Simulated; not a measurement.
**Simulated STM of V monolayer on Ta(100), started antiferromagnetic**

Wanted: filled- and empty-state images of V monolayer on Ta(100), started antiferromagnetic.

Program: an electronic-structure code. Level of theory: plane-wave DFT, PBE, built-in PAW, in the first sound run; inputs show where later runs differ. Results are calculated unless marked as measured.

## (1) Starting point

The cell holds 12 atoms: 10 Ta and 2 V. Cell: a = 4.681 Å, b = 4.681 Å, c = 25.176 Å, α = 90.0°, β = 90.0°, γ = 90.0°. Vacuum lies along c.

## (2) Relaxation

The structure is relaxed first, because levels and dipoles at a surface follow the positions of the outer atoms.

The input, input.yaml:

```yaml
crystal:
  lattice:
    - [4.6810468915, 0.0, 0.0]
    - [0.0, 4.6810468915, 0.0]
    - [0.0, 0.0, 25.1757]
  atoms:
    - { symbol: Ta, position: [0.0, 0.5, 0.3376271563] }
    - { symbol: Ta, position: [0.5, 0.0, 0.3376271563] }
    - { symbol: Ta, position: [0.0, 0.0, 0.4033651497] }
    - { symbol: Ta, position: [0.5, 0.5, 0.4033651497] }
    - { symbol: Ta, position: [0.0, 0.5, 0.4691031431] }
    - { symbol: Ta, position: [0.5, 0.0, 0.4691031431] }
    - { symbol: Ta, position: [0.0, 0.0, 0.5348411365] }
    - { symbol: Ta, position: [0.5, 0.5, 0.5348411365] }
    - { symbol: Ta, position: [0.0, 0.5, 0.6005791299] }
    - { symbol: Ta, position: [0.5, 0.0, 0.6005791299] }
    - { symbol: V, position: [0.0, 0.0, 0.6623728437], spin: 3.0 }
    - { symbol: V, position: [0.5, 0.5, 0.6623728437], spin: -3.0 }
magnetization:
  spin_polarized: true
kpoints:
  mp_grid: { grid: [6, 6, 1] }
hamiltonian:
  xc: pbe
scf:
  occupations: { method: fermi_dirac, width: 0.1 }
  convergence: { dr2_threshold: 1.0e-08 }
efield:
  axis: 3
  dipole_correction: true
  ramp_position: 0.97
  ramp_width: 0.06
relax:
  f_tol: 0.015
  max_steps: 90
  constraints: [{ sites: [0, 1, 2, 3] }]
output:
  write_potential: true
  write_density: true
  volumetric_format: npy
```

Run with:

```bash
$ dft run input.yaml --threads 4 --pin off --max-ram 6144MiB --backend cpu --events-out ev --progress --plain --runs-dir out
```

Numbers of over 12 decimals in the logs are rounded to 6 here.

The log of the run:

```text
Engine: dft, x86_64-unknown-linux-gnu
Pseudopotentials: kind: paw
Pseudopotential: Ta, paw, valence charge 13, recommended cutoff 420 eV (normal), Ta.paw
Pseudopotential: V, paw, valence charge 13, recommended cutoff 420 eV (normal), V.paw
Functional definition: PBE
  parameter kappa = 0.804
  parameter beta = 0.066725
  exchange = pbe_x(kappa = kappa, mu = beta*pi^2/3)
  correlation = pbe_c(beta = beta)
Crystal: 12 atoms, lattice volume = 551.655 Å³
Basis set: ecut = 420 eV, 10757 PW (Γ), exchange–correlation on 64×64×360 points (8 copies of the dense FFT grid, shifted against one another)
Bands: 98, of which v1, the nominal top of the filled ones, is band 78 counted from 1 (77 counted from 0)
Symmetry: 8 space group operations
k-points: 10 of 36
Non-local potential: Ta, projectors of the file, l = 0: 3, l = 1: 2, l = 2: 2, l = 3: 1
Non-local potential: V, projectors of the file, l = 0: 3, l = 1: 2, l = 2: 3, l = 3: 1
PAW form: soft (Blöchl's): semilocal exchange-correlation on the pseudo side does not see the compensation charge
PAW one-centre angular grid: Ta, 590 points (default); XC on 64 Gauss nodes
PAW one-centre angular grid: V, 590 points (default); XC on 64 Gauss nodes
Initial density: superposition of atomic densities (neutral atoms: chi_scale 0, normalization atom)
Starting moments: Σ|m| = 6 μB on 2 of 12 sites
Initial wavefunctions: pseudopotential atomic-orbital guess
Functional: x = pbe(κ = 0.804, μ = 0.219515), c = pbe(β = 0.066725)
SCF iter   1: F=—  HF=-105149.473735 eV  |F-HF|=—  |Δ(HF+E_count)|=         —  Δρ=2.53e-2 (↑2.53e-2 ↓2.53e-2)  dr2=1.40e2  dr2_m=9.31e-1  M=-0.000 μB ∫|m|=5.137 μB  β_m=0.30  ethr=3.10e-3  p=-0.000 e·Å  D=-2.85e-7 V/Å  ΔV_dip=0.00 eV  dr2_dipole=4.60e0  V_vac-E_F(+/−)=7.40/7.40 eV  ⟨swp⟩=9.8  Hψ=10031  notcnv=0  defer=6
Mixer restart at iter 1: flushing history
efield: sawtooth ramp at fractional position 0.9700 (set: `efield.ramp_position`, or a place that a band, a saddle search or an elastic batch's reference lends), width 0.0600; the density the first Hamiltonian is built on has a dipole p = -0.000 e·Å; the dipole correction subtracts the counter field D = -2.85e-7 V/Å, which shifts the + side's vacuum level by +0.00 eV against the − side's; the planar-averaged density in the ramp window peaks in size at 2.3e-6 e/Å³
preconditioner: auto → LDOS  [metal: Δε(μ)=0.029 eV  Ē_g=4.368 eV  σ=0.100 eV  W_gap=0.07  n_scr=112 (ndim 8)  ℏωp=12.2 eV  f_vac=0.518  D(μ)=7.00/eV (n_scr^D=32)]
spin=Collinear: LDOS preconditioning applied to the charge; magnetization (m = ρ↑ − ρ↓) channel mixes plain (no charge-response kernel on spin).
SCF iter   2: F=—  HF=-105141.506585 eV  |F-HF|=—  |Δ(HF+E_count)|=    7.97e0  Δρ=1.47e-2 (↑1.47e-2 ↓1.47e-2)  dr2=2.31e1  dr2_m=4.06e-1  M=0.000 μB ∫|m|=5.342 μB  β_m=0.39  ethr=3.10e-3  p=-0.242 e·Å  D=-7.95e-2 V/Å  ΔV_dip=2.00 eV  dr2_dipole=2.20e0  V_vac-E_F(+/−)=6.04/4.04 eV  ⟨swp⟩=6.7  Hψ=5582  notcnv=0  defer=16
density mixer auto → msr1: a metal under ldos (density of states about μ 1.93 of a free-electron gas's, 112 screened modes)
SCF iter   3: F=—  HF=-105140.466073 eV  |F-HF|=—  |Δ(HF+E_count)|=    1.04e0  Δρ=8.08e-3 (↑8.08e-3 ↓8.08e-3)  dr2=1.41e1  dr2_m=9.82e-2  M=0.000 μB ∫|m|=5.504 μB  β_m=0.66  ethr=3.10e-3  p=-0.214 e·Å  D=-7.02e-2 V/Å  ΔV_dip=1.77 eV  dr2_dipole=1.04e1  V_vac-E_F(+/−)=4.63/2.86 eV  ⟨swp⟩=5.0  Hψ=3291  notcnv=0  defer=12
SCF iter   4: F=—  HF=-105140.526822 eV  |F-HF|=—  |Δ(HF+E_count)|=   6.07e-2  Δρ=6.06e-3 (↑6.06e-3 ↓6.06e-3)  dr2=1.10e1  dr2_m=2.17e-2  M=-0.000 μB ∫|m|=5.472 μB  β_m=0.59  ethr=3.10e-3  p=0.115 e·Å  D=3.79e-2 V/Å  ΔV_dip=-0.95 eV  dr2_dipole=2.83e0  V_vac-E_F(+/−)=4.03/4.99 eV  ⟨swp⟩=5.0  Hψ=3220  notcnv=0  defer=2
SCF iter   5: F=—  HF=-105140.426941 eV  |F-HF|=—  |Δ(HF+E_count)|=   9.99e-2  Δρ=4.43e-3 (↑4.42e-3 ↓4.43e-3)  dr2=8.49e0  dr2_m=9.84e-3  M=-0.000 μB ∫|m|=5.499 μB  β_m=0.61  ethr=3.10e-3  p=0.138 e·Å  D=4.54e-2 V/Å  ΔV_dip=-1.14 eV  dr2_dipole=2.73e0  V_vac-E_F(+/−)=3.80/4.94 eV  ⟨swp⟩=1.4  Hψ=2088  notcnv=0  defer=2
SCF iter   6: F=—  HF=-105140.225357 eV  |F-HF|=—  |Δ(HF+E_count)|=   2.02e-1  Δρ=2.24e-3 (↑2.24e-3 ↓2.24e-3)  dr2=2.57e0  dr2_m=2.92e-3  M=-0.000 μB ∫|m|=5.539 μB  β_m=0.75  ethr=3.10e-3  p=0.117 e·Å  D=3.84e-2 V/Å  ΔV_dip=-0.97 eV  dr2_dipole=1.17e0  V_vac-E_F(+/−)=3.52/4.48 eV  ⟨swp⟩=1.0  Hψ=1960  notcnv=0  defer=2
SCF iter   7: F=—  HF=-105140.164280 eV  |F-HF|=—  |Δ(HF+E_count)|=         —  Δρ=1.13e-3 (↑1.13e-3 ↓1.13e-3)  dr2=1.17e-2  dr2_m=5.84e-3  M=-0.000 μB ∫|m|=5.453 μB  β_m=0.75  ethr=1.65e-3  p=0.046 e·Å  D=1.51e-2 V/Å  ΔV_dip=-0.38 eV  dr2_dipole=1.76e-3  V_vac-E_F(+/−)=3.53/3.91 eV  ⟨swp⟩=3.4  Hψ=2405  notcnv=0  defer=2
SCF iter   8: F=—  HF=-105140.165550 eV  |F-HF|=—  |Δ(HF+E_count)|=   1.27e-3  Δρ=6.07e-4 (↑6.05e-4 ↓6.07e-4)  dr2=1.73e-1  dr2_m=4.66e-4  M=-0.000 μB ∫|m|=5.455 μB  β_m=0.75  ethr=7.48e-6  p=0.074 e·Å  D=2.42e-2 V/Å  ΔV_dip=-0.61 eV  dr2_dipole=1.09e-1  V_vac-E_F(+/−)=3.49/4.10 eV  ⟨swp⟩=3.0  Hψ=3989  notcnv=0  defer=2
SCF iter   9: F=—  HF=-105140.161425 eV  |F-HF|=—  |Δ(HF+E_count)|=   4.13e-3  Δρ=3.27e-4 (↑3.27e-4 ↓3.25e-4)  dr2=2.15e-2  dr2_m=3.00e-4  M=-0.000 μB ∫|m|=5.439 μB  β_m=0.75  ethr=7.48e-6  p=0.043 e·Å  D=1.40e-2 V/Å  ΔV_dip=-0.35 eV  dr2_dipole=6.96e-3  V_vac-E_F(+/−)=3.56/3.92 eV  ⟨swp⟩=2.4  Hψ=2899  notcnv=0  defer=2
SCF iter  10: F=—  HF=-105140.160485 eV  |F-HF|=—  |Δ(HF+E_count)|=   9.40e-4  Δρ=8.64e-5 (↑8.64e-5 ↓8.61e-5)  dr2=2.62e-4  dr2_m=2.89e-5  M=-0.000 μB ∫|m|=5.440 μB  β_m=0.83  ethr=7.48e-6  p=0.048 e·Å  D=1.57e-2 V/Å  ΔV_dip=-0.39 eV  dr2_dipole=1.37e-4  V_vac-E_F(+/−)=3.59/3.98 eV  ⟨swp⟩=1.9  Hψ=2033  notcnv=0  defer=2
SCF iter  11: F=—  HF=-105140.160500 eV  |F-HF|=—  |Δ(HF+E_count)|=   1.49e-5  Δρ=3.96e-5 (↑3.89e-5 ↓3.96e-5)  dr2=5.75e-5  dr2_m=6.08e-6  M=-0.000 μB ∫|m|=5.439 μB  β_m=0.77  ethr=1.68e-7  p=0.046 e·Å  D=1.52e-2 V/Å  ΔV_dip=-0.38 eV  dr2_dipole=3.34e-5  V_vac-E_F(+/−)=3.60/3.98 eV  ⟨swp⟩=2.4  Hψ=2726  notcnv=0  defer=2
SCF iter  12: F=—  HF=-105140.160500 eV  |F-HF|=—  |Δ(HF+E_count)|=   4.10e-7  Δρ=1.62e-5 (↑1.62e-5 ↓1.57e-5)  dr2=3.42e-6  dr2_m=1.05e-6  M=-0.000 μB ∫|m|=5.437 μB  β_m=0.73  ethr=3.68e-8  p=0.046 e·Å  D=1.49e-2 V/Å  ΔV_dip=-0.38 eV  dr2_dipole=7.52e-7  V_vac-E_F(+/−)=3.61/3.98 eV  ⟨swp⟩=2.0  Hψ=2443  notcnv=0  defer=2
[...]
SCF iter   4: F=—  HF=-105140.419698 eV  |F-HF|=—  |Δ(HF+E_count)|=   1.04e-6  Δρ=1.08e-5 (↑1.08e-5 ↓1.08e-5)  dr2=2.98e-6  dr2_m=1.18e-7  M=-0.000 μB ∫|m|=3.630 μB  β_m=0.66  ethr=3.11e-9  p=0.047 e·Å  D=1.55e-2 V/Å  ΔV_dip=-0.39 eV  dr2_dipole=1.11e-7  V_vac-E_F(+/−)=3.58/3.97 eV  ⟨swp⟩=3.0  Hψ=4070  notcnv=0  defer=2
SCF iter   5: F=—  HF=-105140.419698 eV  |F-HF|=—  |Δ(HF+E_count)|=   1.21e-8  Δρ=9.01e-6 (↑9.01e-6 ↓9.01e-6)  dr2=1.09e-6  dr2_m=3.94e-7  M=0.000 μB ∫|m|=3.631 μB  β_m=0.83  ethr=1.91e-9  p=0.047 e·Å  D=1.55e-2 V/Å  ΔV_dip=-0.39 eV  dr2_dipole=5.44e-7  V_vac-E_F(+/−)=3.58/3.97 eV  ⟨swp⟩=2.0  Hψ=3383  notcnv=0  defer=2
SCF iter   6: F=—  HF=-105140.419698 eV  |F-HF|=—  |Δ(HF+E_count)|=   1.43e-7  Δρ=7.34e-6 (↑7.34e-6 ↓7.34e-6)  dr2=3.83e-7  dr2_m=2.28e-7  M=0.000 μB ∫|m|=3.632 μB  β_m=0.91  ethr=6.98e-10  p=0.047 e·Å  D=1.55e-2 V/Å  ΔV_dip=-0.39 eV  dr2_dipole=2.03e-8  V_vac-E_F(+/−)=3.58/3.97 eV  ⟨swp⟩=2.1  Hψ=2504  notcnv=0  defer=2
SCF iter   7: F=—  HF=-105140.419698 eV  |F-HF|=—  |Δ(HF+E_count)|=   8.51e-8  Δρ=3.85e-6 (↑3.85e-6 ↓3.85e-6)  dr2=3.75e-7  dr2_m=1.91e-8  M=-0.000 μB ∫|m|=3.633 μB  β_m=0.62  ethr=2.45e-10  p=0.047 e·Å  D=1.55e-2 V/Å  ΔV_dip=-0.39 eV  dr2_dipole=4.75e-8  V_vac-E_F(+/−)=3.58/3.97 eV  ⟨swp⟩=2.8  Hψ=2664  notcnv=0  defer=2
SCF iter   8: F=—  HF=-105140.419698 eV  |F-HF|=—  |Δ(HF+E_count)|=   6.47e-8  Δρ=6.85e-7 (↑6.85e-7 ↓6.84e-7)  dr2=4.23e-8  dr2_m=6.85e-10  M=-0.000 μB ∫|m|=3.633 μB  β_m=0.65  ethr=2.40e-10  p=0.047 e·Å  D=1.55e-2 V/Å  ΔV_dip=-0.39 eV  dr2_dipole=1.73e-8  V_vac-E_F(+/−)=3.58/3.97 eV  ⟨swp⟩=2.2  Hψ=3477  notcnv=0  defer=2
SCF iter   9: F=—  HF=-105140.419698 eV  |F-HF|=—  |Δ(HF+E_count)|=   1.86e-8  Δρ=6.02e-7 (↑6.00e-7 ↓6.02e-7)  dr2=1.77e-8  dr2_m=7.07e-10  M=-0.000 μB ∫|m|=3.633 μB  β_m=0.43  ethr=2.71e-11  p=0.047 e·Å  D=1.55e-2 V/Å  ΔV_dip=-0.39 eV  dr2_dipole=6.21e-9  V_vac-E_F(+/−)=3.58/3.97 eV  ⟨swp⟩=3.0  Hψ=3855  notcnv=0  defer=2
SCF iter  10: F=—  HF=-105140.419698 eV  |F-HF|=—  |Δ(HF+E_count)|=  2.18e-10  Δρ=3.26e-7 (↑3.25e-7 ↓3.26e-7)  dr2=4.02e-9  dr2_m=2.00e-10  M=-0.000 μB ∫|m|=3.633 μB  β_m=0.27  ethr=1.13e-11  p=0.047 e·Å  D=1.55e-2 V/Å  ΔV_dip=-0.39 eV  dr2_dipole=1.14e-9  V_vac-E_F(+/−)=3.58/3.97 eV  ⟨swp⟩=2.0  Hψ=2188  notcnv=0  defer=2
SCF iter  11: F=-105140.419698 eV  HF=-105140.419698 eV  |F-HF|=3.26e-9  |Δ(HF+E_count)|=  6.11e-10  Δρ=1.95e-7 (↑1.94e-7 ↓1.95e-7)  dr2=2.53e-9  dr2_m=2.04e-11  M=-0.000 μB ∫|m|=3.633 μB  ethr=2.58e-12  p=0.047 e·Å  D=1.55e-2 V/Å  ΔV_dip=-0.39 eV  dr2_dipole=5.88e-10  V_vac-E_F(+/−)=3.58/3.97 eV  ⟨swp⟩=7.0  Hψ=10968  notcnv=0
SCF 5 converged in 11 iterations: F = -105140.419698 eV  dr2 = 2.53e-9
relax step   5: F+E_penalty+E_count = -105140.41969838 eV  Δ(F+E_penalty+E_count) = -6.759e-5 eV  max|allowed force component| = 5.518e-4 eV/Å  Δτ_max = 0.0034 Å  (11 SCF iters, accepted)
NSCF: frozen V_eff on 10 k-points
the band table was solved once a step of the walk had ended and its energy, with any forces and stress, was formed, with the checks that follow a solve (8941 applications of the Hamiltonian). They found nothing against the state; the energy, forces and stress were not computed again (output.eigenvalues in the input reference)
WARN: The output density's exchange-correlation potential varies sharply where the density is thin. Do not read a vacuum level from v_tot or v_xc, or from such a field of the output density. On a cell that repeats whose density bears no net charge and no dipole along the vacuum's axis use v_es (v_loc + v_h of the components); under efield.dipole_correction with no amplitude use v_es + v_field, which holds any externa [...]
SCF converged after 11 iterations
Magnetization: -0.0000 μB (78.0000 up, 78.0000 down)
Absolute magnetization: 3.6434 μB (∫|ρ↑−ρ↓|, with the PAW one-centre terms)
Spin contamination: 0.9519 ħ² per cell (⟨S²⟩ above its minimum at these occupations)
Per-site moments (μB) at R_I (Å): [(-6.081048762180577e-9, 1.182449), (-6.081048744815563e-9, 1.182449), (-0.018253, 1.174113), (0.018253, 1.174113), (5.765454271083491e-9, 1.174113), (5.765454154316682e-9, 1.174113), (-0.115144, 1.186873), (0.115144, 1.186873), (-1.1422299675085322e-9, 1.108119), (-1.1422301010574773e-9, 1.108119), (1.257969, 1.108119), (-1.257969, 1.108119)]
Free energy (F): -105140.419698 eV
Harris-Foulkes:  -105140.419698 eV  (|F-HF|=3.26e-9)
Internal energy: -105139.991609 eV  (E = F + TS)
E sigma→0 (E₀):  -105140.205654 eV
Entropy (-TS):   -0.428089 eV (-35.674 meV/atom)
Fermi energy:    4.768511 eV
Dipole field:    D = 0.015519 V/Å  (p = 0.047311 e·Å, saw-weighted, corrected)
Work function:   Φ+ = 3.5840 eV   Φ− = 3.9747 eV
Levels:          The Fermi level and band energies are counted from a zero that moves with the ramp; work functions are not
--- Per-component energies (eV) ---
  E_band       = -3472.067126
  E_kinetic    = 4308.607257
  E_local      = -167869.335486  (includes V_loc(G=0)·N_el)
  E_nonlocal   = 61.773915
  E_hartree    = 81953.269018
  E_xc         = -2432.259094
  E_vxc        = -2353.333399  (∫ρ·V_xc dr)
  E_paw        = -86192.475783  (= ΣΔE_a)
  E_vpaw       = -1526.312251  (= ΣTr[D̂ρ^β])
  E_aug_tail   = 0.001949  (compensation charges beyond the density's cutoff)
  E_efield     = 0.000367  (sawtooth field / dipole correction)
  E_vefield    = -0.004920  (∫n·V_field dr)
  E_ewald      = 65030.426248
  E_smearing   = -0.428089  (= −TS)
  E_closure    = 0.000000  (closes the sum)
  Σ components = -105140.419698   (vs F -105140.419698, Δ=0.00e0)
--- Forces (eV/Å), atoms counted from 1 ---
  atom   1  Ta     0.00000000     0.00000000     1.24010874
  atom   2  Ta     0.00000000     0.00000000     1.24010874
  atom   3  Ta     0.00000000     0.00000000    -1.24043959
  atom   4  Ta    -0.00000000     0.00000000    -1.24043959
  atom   5  Ta    -0.00000000     0.00000000    -0.00006450
  atom   6  Ta     0.00000000     0.00000000    -0.00006450
  atom   7  Ta    -0.00000000     0.00000000    -0.00055174
  atom   8  Ta     0.00000000     0.00000000    -0.00055180
  atom   9  Ta    -0.00000000     0.00000000     0.00047855
  atom  10  Ta    -0.00000000     0.00000000     0.00047855
  atom  11  V     -0.00000000     0.00000000     0.00044801
  atom  12  V     -0.00000000     0.00000000     0.00044822
  max |Σ_I F_I| component: 4.09e-5 eV/Å
--- Band table (eV; the first three rows and the last of 20) ---
  k-point 0 ↑: bands = [... 74 lower, 4.8980, 4.8980, 5.0719, 5.2630, 5.2630, 5.3587, 5.3587, 5.5381, ... 16 higher]
  k-point 1 ↑: bands = [... 74 lower, 4.6163, 4.6707, 4.9522, 4.9922, 5.0369, 5.2511, 5.2956, 5.3989, ... 16 higher]
  k-point 2 ↑: bands = [... 74 lower, 4.0162, 4.1564, 4.3790, 4.4584, 4.7698, 5.0037, 5.1173, 5.1702, ... 16 higher]
  k-point 9 ↓: bands = [... 74 lower, 4.2579, 4.2769, 4.9344, 4.9654, 5.0796, 5.1023, 5.1023, 5.3920, ... 16 higher]
--- Relaxed structure (5 steps of the walk, 5 accepted, 0 SCFs on fresh bases) ---
  F+E_penalty+E_count = -105140.41969838 eV   max|allowed force component| = 5.518e-4 eV/Å
  atoms:
    - { symbol: Ta, position: [0.0, 0.5, 0.337627] }
    - { symbol: Ta, position: [0.5, 0.0, 0.337627] }
    - { symbol: Ta, position: [0.0, 0.0, 0.403365] }
    - { symbol: Ta, position: [0.5, 0.5, 0.403365] }
    - { symbol: Ta, position: [0, 0.5, 0.467703] }
    - { symbol: Ta, position: [0.5, 0.0, 0.467703] }
    - { symbol: Ta, position: [0, 0.0, 0.535515] }
    - { symbol: Ta, position: [0.5, 0.5, 0.535515] }
    - { symbol: Ta, position: [0, 0.5, 0.601988] }
    - { symbol: Ta, position: [0.5, 0.0, 0.601988] }
    - { symbol: V, position: [0, 0.0, 0.654359] }
    - { symbol: V, position: [0.5, 0.5, 0.654359] }
```

It took 2.1 min on 4 threads of Intel Xeon Platinum 8488C (Sapphire Rapids), shared host; peak memory 1.8 GiB.

Relaxation path:

```csv
step,energy less that of the first step (eV),largest force component (eV/Å)
1,0.0000,0.9546
2,-0.1292,0.8398
3,-0.2479,0.1316
4,-0.2591,0.0218
5,-0.2592,0.0006
```

The run keeps the 8 symmetry operations that it works with, so distortions that break them were not tested.

The atoms that moved most (Å):

```csv
atom,dx,dy,dz,length
V12,0.000,0.000,-0.202,0.202
V11,0.000,0.000,-0.202,0.202
Ta9,0.000,0.000,0.035,0.035
Ta10,0.000,0.000,0.035,0.035
Ta6,0.000,0.000,-0.035,0.035
Ta5,0.000,0.000,-0.035,0.035
Ta8,0.000,0.000,0.017,0.017
Ta7,0.000,0.000,0.017,0.017
```

This step gave:

| Item | Value |
| --- | --- |
| energy at zero smearing | -105140.2057 eV |
| work function, upper face | 3.584 eV |
| work function, lower face | 3.975 eV |
| dipole along the normal | 0.04731 e·Å |
| step between the vacuum levels | -0.3907 eV |

Site moment by atom:

```csv
atom,site moment (μB)
Ta1,0.00
Ta2,0.00
Ta3,-0.02
Ta4,0.02
Ta5,0.00
Ta6,0.00
Ta7,-0.12
Ta8,0.12
Ta9,0.00
Ta10,0.00
V11,1.26
V12,-1.26
```

The relaxation took 5 steps and lowered the energy by 0.26 eV; the largest force on the free atoms ends at 5.5e-4 eV/Å.

The work function of the upper face is 3.58 eV.

(Continued in part 2 of 3.)

[Logs are printed without paths, hosts, clocks, repeated set-up lines and the standing remarks that a program may print on its own settings, such as how far it seeks lower states.]

[Hosts, paths, dates, database ids (printed as entryN), source tags and the programs' standing remarks are cut or masked in the printed files.]
